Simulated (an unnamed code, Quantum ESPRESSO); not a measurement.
# Zr3TaO8 in the doped fluorite structure: how far a computed U hangs on its recipe

Aim: a Hubbard U for Zr and Ta in Zr3TaO8 in the doped fluorite structure from linear response, and how it converges.

Main program and level: Quantum ESPRESSO 7.5; functionals named at each step; plane waves, U on orthogonalised atomic orbitals unless named otherwise, collinear spin, no spin–orbit coupling.

### 1. The starting structure

The structure is cubic, space group Pm-3m (No. 221). Conventional cell: a = 5.038 Å, b = 5.038 Å, c = 5.038 Å, α = 90.00°, β = 90.00°, γ = 90.00°. Nearest to Ta lie 8 O at 2.16 Å. Nearest to Zr lie 8 O at 2.19 Å. Nearest to O lie 1 Ta at 2.16 Å and 3 Zr at 2.19 Å. doped fluorite prototype, lattice typed by the model. Farther neighbours and most contacts between anions are not listed.

Structure file:

```cif
data_structure
_symmetry_space_group_name_H-M 'P 1'
_symmetry_Int_Tables_number 1
_cell_length_a 5.0380
_cell_length_b 5.0380
_cell_length_c 5.0380
_cell_angle_alpha 90.000
_cell_angle_beta 90.000
_cell_angle_gamma 90.000
_cell_volume 127.87
loop_
_atom_site_label
_atom_site_type_symbol
_atom_site_fract_x
_atom_site_fract_y
_atom_site_fract_z
_atom_site_occupancy
Ta1 Ta 0.00000 0.00000 0.00000 1
Zr2 Zr 0.00000 0.50000 0.50000 1
Zr3 Zr 0.50000 0.00000 0.50000 1
Zr4 Zr 0.50000 0.50000 0.00000 1
O5 O 0.24729 0.24729 0.24729 1
O6 O 0.75271 0.75271 0.24729 1
O7 O 0.75271 0.24729 0.75271 1
O8 O 0.24729 0.75271 0.75271 1
O9 O 0.24729 0.24729 0.75271 1
O10 O 0.75271 0.75271 0.75271 1
O11 O 0.24729 0.75271 0.24729 1
O12 O 0.75271 0.24729 0.24729 1
```

This cell was built for the study (doped fluorite prototype, lattice typed by the model), not taken from an experiment.

The cell was relaxed beforehand in the unnamed code under PBEsol, from parallel moments.

### 2. The magnetic state

The response depends on the magnetic state, so a state is chosen first, with a typed U.

One start converged, under PBEsol with U = 2.7 eV on Zr d and U = 2.7 eV on Ta d, ortho-atomic projectors, Quantum ESPRESSO with GBRV potentials.

Contents of pw.in:

```
&control
  calculation = 'scf'
  prefix = 'pw'
  outdir = './tmp/'
  pseudo_dir = './pseudo/'
  verbosity = 'low'
/
&system
  ibrav = 0
  nat = 12
  ntyp = 3
  ecutwfc = 45
  ecutrho = 360
  nbnd = 58
  occupations = 'smearing'
  smearing = 'fd'
  degauss = 0.00367493
  nspin = 2
  starting_magnetization(2) = 0.0769
/
&electrons
  conv_thr = 3.0e-08
  electron_maxstep = 120
  mixing_beta = 0.3
  mixing_mode = 'plain'
/
ATOMIC_SPECIES
  Zr 91.2240 Zr.upf
  Ta 180.9479 Ta.upf
  O 15.9990 O.upf
CELL_PARAMETERS angstrom
  5.03797376 0.00000000 0.00000000
  0.00000000 5.03797376 0.00000000
  0.00000000 0.00000000 5.03797376
ATOMIC_POSITIONS crystal
  Zr 0.00000000 0.50000000 0.50000000
  Zr 0.50000000 0.00000000 0.50000000
  Zr 0.50000000 0.50000000 0.00000000
  Ta 0.00000000 0.00000000 0.00000000
  O 0.24729409 0.24729409 0.24729409
  O 0.75270591 0.75270591 0.24729409
  O 0.75270591 0.24729409 0.75270591
  O 0.24729409 0.75270591 0.75270591
  O 0.24729409 0.24729409 0.75270591
  O 0.75270591 0.75270591 0.75270591
  O 0.24729409 0.75270591 0.24729409
  O 0.75270591 0.24729409 0.24729409
K_POINTS automatic
  4 4 4 0 0 0
HUBBARD {ortho-atomic}
U Zr-4d 2.7
U Ta-5d 2.7
```

Launch:

```bash
$ OMP_NUM_THREADS=1 mpirun -n 16 pw.x -nk 16 -in pw.in > pw.out
```

What it wrote:

```text
Program PWSCF v.7.5 starts
[...]
unit-cell volume          =     862.9076 (a.u.)^3
     number of atoms/cell      =           12
[...]
number of electrons       =        97.00
     number of Kohn-Sham states=           58
     kinetic-energy cutoff     =      45.0000  Ry
     charge density cutoff     =     360.0000  Ry
     scf convergence threshold =      3.0E-08
[...]
Exchange-correlation= SLA  PW   PSX  PSC
[...]
Hubbard projectors: ortho-atomic
     Hubbard parameters of DFT+U (Dudarev formulation) in eV:
[...]
atomic species   magnetization
[...]
48 Sym. Ops., with inversion, found
[...]
number of k points=    10  Fermi-Dirac smearing, width (Ry)=  0.0037
[...]
Number of occupied Hubbard levels =    9.0000
     Atomic wfc used for Hubbard projectors are orthogonalized
[...]
iteration #  1     ecut=    45.00 Ry     beta= 0.30
[...]
Number of occupied Hubbard levels =    6.0966
[...]
total energy              =    -697.25454772 Ry
     estimated scf accuracy    <       4.54083056 Ry
     total magnetization       =     0.96 Bohr mag/cell
     absolute magnetization    =     1.08 Bohr mag/cell
     iteration #  2     ecut=    45.00 Ry     beta= 0.30
[...]
total energy              =    -697.83474866 Ry
     estimated scf accuracy    <       0.25805009 Ry
[...]
------ SPIN DOWN ----------
[...]
k = 0.0000 0.0000-0.5000 (  4436 PWs)   bands (ev):
[...]
k = 0.0000 0.2500 0.2500 (  4396 PWs)   bands (ev):
[...]
k = 0.0000 0.2500-0.5000 (  4396 PWs)   bands (ev):
[...]
k = 0.0000-0.5000-0.5000 (  4388 PWs)   bands (ev):
[...]
k = 0.2500 0.2500 0.2500 (  4401 PWs)   bands (ev):
[...]
k = 0.2500 0.2500-0.5000 (  4404 PWs)   bands (ev):
[...]
k = 0.2500-0.5000-0.5000 (  4428 PWs)   bands (ev):
[...]
19.3473  19.3498
          k =-0.5000-0.5000-0.5000 (  4416 PWs)   bands (ev):
[...]
10.9903  10.9903  10.9903  11.0819  11.0819  11.0819  11.2425  11.2425
    17.4585  17.4585  17.4585  17.5878  17.5878  17.5878  17.6783  17.6783
    19.3236  19.3236
     the Fermi energy is    15.9527 ev
!    total energy              =    -697.94924436 Ry
     estimated scf accuracy    <          7.9E-09 Ry
     smearing contrib. (-TS)   =      -0.00168882 Ry
     internal energy E=F+TS    =    -697.94755555 Ry
     The total energy is F=E-TS. E is the sum of the following terms:
     one-electron contribution =     -95.40313997 Ry
     hartree contribution      =     109.99033193 Ry
     xc contribution           =    -153.51503557 Ry
     ewald contribution        =    -559.67535144 Ry
     Hubbard energy            =       0.65563950 Ry
     total magnetization       =     1.00 Bohr mag/cell
     absolute magnetization    =     1.14 Bohr mag/cell
     convergence has been achieved in  12 iterations
=------------------------------------------------------------------------------=
   JOB DONE.
=------------------------------------------------------------------------------=
```

Wall time 60 s (16 MPI ranks of Arm Neoverse N1, shared host); peak memory 2.6 GiB; 14 min of CPU time.

Spin moment in the sphere by atom:

```
atom  spin moment in the sphere (μB)
 Ta1                           0.485
 Zr2                           0.015
 Zr3                           0.015
 Zr4                           0.015
  O5                          -0.005
  O6                          -0.005
  O7                          -0.005
  O8                          -0.005
  O9                          -0.005
 O10                          -0.005
 O11                          -0.005
 O12                          -0.005
```

### 3. Reference state for the response (PBEsol, q = 0 alone, QE, GBRV)

The response needs a tightly converged ground state with the Hubbard machinery on and a vanishing or chosen U.

The potential files are GBRV's for PBEsol; pw.x takes the functional from them.

pw.in: that of step 2 with these lines changed.

```diff
@@ -14,2 +14,3 @@
   nbnd = 58
+  force_symmorphic = .true.
   occupations = 'smearing'
@@ -18,6 +19,6 @@
   nspin = 2
-  starting_magnetization(2) = 0.0769
+  starting_magnetization(2) = 0.0385
 /
 &electrons
-  conv_thr = 3.0e-08
+  conv_thr = 3.0e-11
   electron_maxstep = 120
@@ -50,3 +51,3 @@
 HUBBARD {ortho-atomic}
-U Zr-4d 2.7
-U Ta-5d 2.7
+U Zr-4d 1e-08
+U Ta-5d 1e-08
```

What it wrote:

```text
[banner, memory and clock lines left out]
Program PWSCF v.7.5 starts
[...]
unit-cell volume          =     862.9076 (a.u.)^3
     number of atoms/cell      =           12
[...]
number of electrons       =        97.00
     number of Kohn-Sham states=           58
     kinetic-energy cutoff     =      45.0000  Ry
     charge density cutoff     =     360.0000  Ry
     scf convergence threshold =      3.0E-11
[...]
Exchange-correlation= SLA  PW   PSX  PSC
[...]
Hubbard projectors: ortho-atomic
     Hubbard parameters of DFT+U (Dudarev formulation) in eV:
[...]
atomic species   magnetization
[...]
48 Sym. Ops., with inversion, found
[...]
number of k points=    10  Fermi-Dirac smearing, width (Ry)=  0.0037
[...]
Number of occupied Hubbard levels =    9.0000
     Atomic wfc used for Hubbard projectors are orthogonalized
[...]
iteration #  1     ecut=    45.00 Ry     beta= 0.30
[...]
Number of occupied Hubbard levels =    6.4622
[...]
total energy              =    -697.85116252 Ry
     estimated scf accuracy    <       4.35190149 Ry
     total magnetization       =     0.11 Bohr mag/cell
     absolute magnetization    =     0.12 Bohr mag/cell
     iteration #  2     ecut=    45.00 Ry     beta= 0.30
[...]
total energy              =    -698.54195049 Ry
     estimated scf accuracy    <       0.25926768 Ry
[...]
k = 0.2500-0.5000-0.5000 (  4428 PWs)   bands (ev):
[...]
k =-0.5000-0.5000-0.5000 (  4416 PWs)   bands (ev):
[...]
------ SPIN DOWN ----------
[...]
k = 0.0000 0.0000-0.5000 (  4436 PWs)   bands (ev):
[...]
k = 0.0000 0.2500 0.2500 (  4396 PWs)   bands (ev):
[...]
k = 0.0000 0.2500-0.5000 (  4396 PWs)   bands (ev):
[...]
k = 0.0000-0.5000-0.5000 (  4388 PWs)   bands (ev):
[...]
k = 0.2500 0.2500 0.2500 (  4401 PWs)   bands (ev):
[...]
k = 0.2500 0.2500-0.5000 (  4404 PWs)   bands (ev):
[...]
k = 0.2500-0.5000-0.5000 (  4428 PWs)   bands (ev):
[...]
18.9590  18.9594
          k =-0.5000-0.5000-0.5000 (  4416 PWs)   bands (ev):
[...]
10.8068  10.8068  10.8068  10.9079  10.9079  10.9079  11.0815  11.0815
    16.5770  16.5770  16.6561  16.6561  16.6561  16.8441  16.8441  16.8441
    18.9109  18.9111
     the Fermi energy is    16.0250 ev
!    total energy              =    -698.62181109 Ry
     estimated scf accuracy    <          1.5E-12 Ry
     smearing contrib. (-TS)   =      -0.00179723 Ry
     internal energy E=F+TS    =    -698.62001386 Ry
     The total energy is F=E-TS. E is the sum of the following terms:
     one-electron contribution =     -95.25448853 Ry
     hartree contribution      =     109.72974856 Ry
     xc contribution           =    -153.41992245 Ry
     ewald contribution        =    -559.67535144 Ry
     Hubbard energy            =       0.00000000 Ry
     total magnetization       =     0.93 Bohr mag/cell
     absolute magnetization    =     1.01 Bohr mag/cell
     convergence has been achieved in  19 iterations
```

Run time: 83 s. Hardware: 16 MPI ranks; peak memory 2.7 GiB; 20 min of CPU time.

Numbers from this step:

```yaml
magnetization: 0.93 μB
final_state: ferromagnetic
largest_moment: 0.405 μB
```

### 4. PBEsol, q = 0 alone, QE, GBRV

The cheapest recipe shifts the site in the one cell. hp.x does this by perturbation theory on a saved ground state with a vanishing U.

Contents of hp.in:

```
&inputhp
  prefix = 'pw'
  outdir = './tmp/'
  nq1 = 1, nq2 = 1, nq3 = 1
  conv_thr_chi = 1.0e-06
  iverbosity = 2
/
```

Launch:

```bash
$ OMP_NUM_THREADS=1 mpirun -n 16 hp.x -nk 16 -in hp.in > hp.out
```

What it wrote:

```text
[banner, memory and clock lines left out]
Program HP v.7.5 starts
[...]
Calculation of Hubbard parameters using the HP code based on DFPT
[...]
Exchange-correlation= PBESOL
[...]
unit-cell volume          =      862.9076 (a.u.)^3
     number of atoms/cell      =            12
[...]
Input Hubbard parameters (in eV):
[...]
The grid of q-points ( 1, 1, 1)  (  1 q-points ) :
[...]
Calculation for q #   1 = (   0.0000000   0.0000000   0.0000000 )
[...]
unit-cell volume          =     862.9076 (a.u.)^3
     number of atoms/cell      =           12
[...]
number of electrons       =        97.00
     number of Kohn-Sham states=           58
     kinetic-energy cutoff     =      45.0000  Ry
     charge density cutoff     =     360.0000  Ry
     Exchange-correlation= PBESOL
[...]
Hubbard projectors: ortho-atomic
     Hubbard parameters of DFT+U (Dudarev formulation) in eV:
[...]
atomic species   magnetization
[...]
16 Sym. Ops., with inversion, found
[...]
number of k points=    18  Fermi-Dirac smearing, width (Ry)=  0.0037
[...]
Number of occupied Hubbard levels =    9.5972
     Atomic wfc used for Hubbard projectors are orthogonalized
[...]
G cutoff =  826.5180  (  99705 G-vectors)     FFT grid: ( 60, 60, 60)
     G cutoff =  413.2590  (  35273 G-vectors)  smooth grid: ( 45, 45, 45)
[...]
Atomic wfc used for the projector on the Hubbard manifold are orthogonalized
[...]
atom #  4   q point #   1   iter #   1
[...]
chi:   1   0.0806106472
      chi:   2   0.0806106472
      chi:   3   0.0806106472
      chi:   4  -0.5043497932
[...]
atom #  4   q point #   1   iter #   2
[...]
chi:   1  -0.0233990315   residue:    0.1040096787
      chi:   2  -0.0233990315   residue:    0.1040096787
      chi:   3  -0.0233990315   residue:    0.1040096787
      chi:   4  -0.0766369831   residue:    0.4277128100
[...]
atom #  4   q point #   1   iter #   3
[...]
chi:   1   0.0184845179   residue:    0.0418835494
      chi:   2   0.0184845179   residue:    0.0418835494
[...]
atom #  4   q point #   1   iter #   4
[...]
atom #  4   q point #   1   iter #   5
[...]
atom #  4   q point #   1   iter #   6
[...]
atom #  4   q point #   1   iter #   7
[...]
atom #  4   q point #   1   iter #   8
[...]
atom #  4   q point #   1   iter #   9
[...]
atom #  4   q point #   1   iter #  10
[...]
chi:   2   0.0179465013   residue:    0.0000007599
      chi:   3   0.0179465013   residue:    0.0000007599
      chi:   4  -0.2007832693   residue:    0.0000003733
[...]
CONVERGENCE HAS BEEN REACHED
[...]
q #   1 =  0.000000000   0.000000000   0.000000000
     Post-processing calculation of Hubbard parameters ...
[...]
```

Elapsed: 13 min, on 16 MPI ranks; peak memory 4.2 GiB; 3.2 h of CPU time.

Site by site:

```
               site  electrons  χ₀ (1/eV)  χ (1/eV)  U (eV)
Zr (site 1 of hp.x)      2.168    -0.3800   -0.1807    2.86
Zr (site 2 of hp.x)      2.168    -0.3800   -0.1807    2.86
Zr (site 3 of hp.x)      2.168    -0.3800   -0.1807    2.86
Ta (site 4 of hp.x)      3.092    -0.5043   -0.2008    2.91
```

For Zr the on-site elements alone give 1/χ₀ − 1/χ = 2.90 eV, and the program reports 2.86 eV from the full matrices.

U on Zr is 2.86 eV. All images of the site are shifted together here, so the value is not converged.

The response is measured on a state that is ferromagnetic, 0.4 μB.

### 5. SCF at the computed U (PBEsol+U (2.86/2.91 eV, computed), QE, GBRV)

A last run at the computed value shows what it does to the state.

pw.in: that of step 3 with these lines changed.

```diff
@@ -14,3 +14,2 @@
   nbnd = 58
-  force_symmorphic = .true.
   occupations = 'smearing'
@@ -22,3 +21,3 @@
 &electrons
-  conv_thr = 3.0e-11
+  conv_thr = 3.0e-08
   electron_maxstep = 120
@@ -51,3 +50,3 @@
 HUBBARD {ortho-atomic}
-U Zr-4d 1e-08
-U Ta-5d 1e-08
+U Zr-4d 2.86
+U Ta-5d 2.91
```

Launch:

```bash
$ OMP_NUM_THREADS=1 mpirun -n 16 pw.x -nk 16 -in pw.in > pw.out
```

What it wrote:

```text
[banner, memory and clock lines left out]
Program PWSCF v.7.5 starts
[...]
unit-cell volume          =     862.9076 (a.u.)^3
     number of atoms/cell      =           12
[...]
number of electrons       =        97.00
     number of Kohn-Sham states=           58
     kinetic-energy cutoff     =      45.0000  Ry
     charge density cutoff     =     360.0000  Ry
[...]
The total energy is F=E-TS. E is the sum of the following terms:
     one-electron contribution =     -95.40988922 Ry
     hartree contribution      =     110.00483104 Ry
     xc contribution           =    -153.52069597 Ry
     ewald contribution        =    -559.67535144 Ry
     Hubbard energy            =       0.69581354 Ry
     total magnetization       =     1.00 Bohr mag/cell
     absolute magnetization    =     1.15 Bohr mag/cell
     convergence has been achieved in  13 iterations
[key lines of the parts left out:]
!    total energy              =    -697.90698535 Ry
the Fermi energy is    15.9331 ev
```

Wall time 60 s (16 MPI ranks); peak memory 2.7 GiB; 15 min of CPU time.

Read from the output:

| Property | Result |
| --- | --- |
| magnetization | 1 μB |
| final state | ferromagnetic |
| largest moment | 0.488 μB |

### 6. Reference state for the response (PBEsol, q-mesh 2×2×2, with V, QE, GBRV)

The response needs a tightly converged ground state with the Hubbard machinery on and a vanishing or chosen U.

pw.in: that of step 5 with these lines changed.

```diff
@@ -14,2 +14,3 @@
   nbnd = 58
+  force_symmorphic = .true.
   occupations = 'smearing'
@@ -21,3 +22,3 @@
 &electrons
-  conv_thr = 3.0e-08
+  conv_thr = 3.0e-11
   electron_maxstep = 120
@@ -50,3 +51,13 @@
 HUBBARD {ortho-atomic}
-U Zr-4d 2.86
-U Ta-5d 2.91
+V Zr-4d Zr-4d 1 1 1e-08
+V Zr-4d Zr-4d 2 2 1e-08
+V Zr-4d Zr-4d 3 3 1e-08
+V Ta-5d Ta-5d 4 4 1e-08
+V O-2p O-2p 5 5 1e-08
+V O-2p O-2p 6 6 1e-08
+V O-2p O-2p 7 7 1e-08
+V O-2p O-2p 8 8 1e-08
+V O-2p O-2p 9 9 1e-08
+V O-2p O-2p 10 10 1e-08
+V O-2p O-2p 11 11 1e-08
+V O-2p O-2p 12 12 1e-08
```

What it wrote:

```text
[banner, memory and clock lines left out]
Program PWSCF v.7.5 starts
[...]
unit-cell volume          =     862.9076 (a.u.)^3
     number of atoms/cell      =           12
[...]
number of electrons       =        97.00
     number of Kohn-Sham states=           58
     kinetic-energy cutoff     =      45.0000  Ry
     charge density cutoff     =     360.0000  Ry
     scf convergence threshold =      3.0E-11
[...]
estimated scf accuracy    <          1.5E-12 Ry
[...]
one-electron contribution =     -95.25448857 Ry
     hartree contribution      =     109.72974860 Ry
     xc contribution           =    -153.41992247 Ry
     ewald contribution        =    -559.67535144 Ry
     Hubbard energy            =       0.00000001 Ry
     total magnetization       =     0.93 Bohr mag/cell
     absolute magnetization    =     1.01 Bohr mag/cell
     convergence has been achieved in  19 iterations
[...]
[key lines of the parts left out:]
!    total energy              =    -698.62181109 Ry
```

Elapsed: 89 s, on 16 MPI ranks; peak memory 2.7 GiB.

This step gave:

- magnetization: 0.93 μB
- final state: ferromagnetic
- largest moment: 0.405 μB

### 7. PBEsol, q-mesh 2×2×2, with V, QE, GBRV

With the ligand p shell among the responding shells, the off-diagonal response gives the inter-site V too, and the on-site U can change with the larger space. hp.x does this by perturbation theory on a saved ground state with a vanishing U.

Contents of hp.in:

```
&inputhp
  prefix = 'pw'
  outdir = './tmp/'
  nq1 = 2, nq2 = 2, nq3 = 2
  conv_thr_chi = 1.0e-06
  iverbosity = 2
/
```

Launch:

```bash
$ OMP_NUM_THREADS=1 mpirun -n 16 hp.x -nk 16 -in hp.in > hp.out
```

What it wrote:

```text
[banner, memory and clock lines left out]
Program HP v.7.5 starts
[...]
Calculation of Hubbard parameters using the HP code based on DFPT
[...]
Exchange-correlation= PBESOL
[...]
unit-cell volume          =      862.9076 (a.u.)^3
     number of atoms/cell      =            12
[...]
Input Hubbard parameters (in eV):
[...]
The grid of q-points ( 2, 2, 2)  (  6 q-points ) :
[...]
Calculation for q #   1 = (   0.0000000   0.0000000   0.0000000 )
[...]
unit-cell volume          =     862.9076 (a.u.)^3
     number of atoms/cell      =           12
[...]
number of electrons       =        97.00
     number of Kohn-Sham states=           58
     kinetic-energy cutoff     =      45.0000  Ry
     charge density cutoff     =     360.0000  Ry
     Exchange-correlation= PBESOL
[...]
Hubbard projectors: ortho-atomic
[...]
atomic species   magnetization
[...]
16 Sym. Ops., with inversion, found
[...]
number of k points=    18  Fermi-Dirac smearing, width (Ry)=  0.0037
[...]
Number of occupied Hubbard levels =   48.2112
     Atomic wfc used for Hubbard projectors are orthogonalized
[...]
chi:  12   0.0002484999
[...]
atom #  5   q point #   4   iter #   2
      chi:   1   0.0146185044   residue:    0.0130505728
      chi:   2   0.0146185044   residue:    0.0130505728
      chi:   3   0.0146185044   residue:    0.0130505728
[...]
atom #  5   q point #   4   iter #   3
[...]
atom #  5   q point #   4   iter #   4
[...]
atom #  5   q point #   4   iter #  16
[...]
atom #  5   q point #   4   iter #  17
[...]
chi:  11  -0.0002314077   residue:    0.0000000109
      chi:  12  -0.0002314077   residue:    0.0000000109
[...]
CONVERGENCE HAS BEEN REACHED
[...]
q #   1 =  0.000000000   0.000000000   0.000000000
[...]
q #   2 =  0.000000000   0.000000000  -0.500000000
[...]
q #   3 =  0.000000000  -0.500000000  -0.500000000
[...]
q #   4 = -0.500000000  -0.500000000  -0.500000000
[...]
Post-processing calculation of Hubbard parameters ...
[...]
```

The job ended after 2.1 h (16 MPI ranks; peak memory 4.8 GiB; 31 h of CPU time).

The response of each shell:

```
               site  electrons  χ₀ (1/eV)  χ (1/eV)  U (eV)
Zr (site 1 of hp.x)      2.168    -0.3752   -0.1788    3.28
Zr (site 2 of hp.x)      2.168    -0.3752   -0.1788    3.28
Zr (site 3 of hp.x)      2.168    -0.3752   -0.1788    3.28
Ta (site 4 of hp.x)      3.092     -2.277   -0.2487    3.70
 O (site 5 of hp.x)      4.827    -0.1758  -0.07027    9.13
 O (site 6 of hp.x)      4.827    -0.1758  -0.07027    9.13
 O (site 7 of hp.x)      4.827    -0.1758  -0.07027    9.13
 O (site 8 of hp.x)      4.827    -0.1758  -0.07027    9.13
 O (site 9 of hp.x)      4.827    -0.1758  -0.07027    9.13
O (site 10 of hp.x)      4.827    -0.1758  -0.07027    9.13
O (site 11 of hp.x)      4.827    -0.1758  -0.07027    9.13
O (site 12 of hp.x)      4.827    -0.1758  -0.07027    9.13
```

For Zr the on-site elements alone give 1/χ₀ − 1/χ = 2.93 eV, and the program reports 3.28 eV from the full matrices.

Inter-site terms:

```
pair  distance (Å)  V (eV)
Zr–O          2.19    0.71
```

U on Zr is 3.28 eV. No earlier run differs from this one in a single respect, so no shift is read off.

The response is measured on a state that is ferromagnetic, 0.4 μB.

(Part 1 of 2 ends here.)

[Logs and program files are shortened in this print: banners, set-up blocks, solver, clock and traceback lines can be left out without a mark of their own.]

[Logs are printed without paths, hosts, clocks, repeated set-up lines and the standing remarks that a program may print on its own settings, such as how far it seeks lower states.]

[Hosts, paths, dates, database ids (printed as entryN), source tags and the programs' standing remarks are cut or masked in the printed files.]

[Where a cell is said to come from a database of computed structures, the database is the Materials Project.]
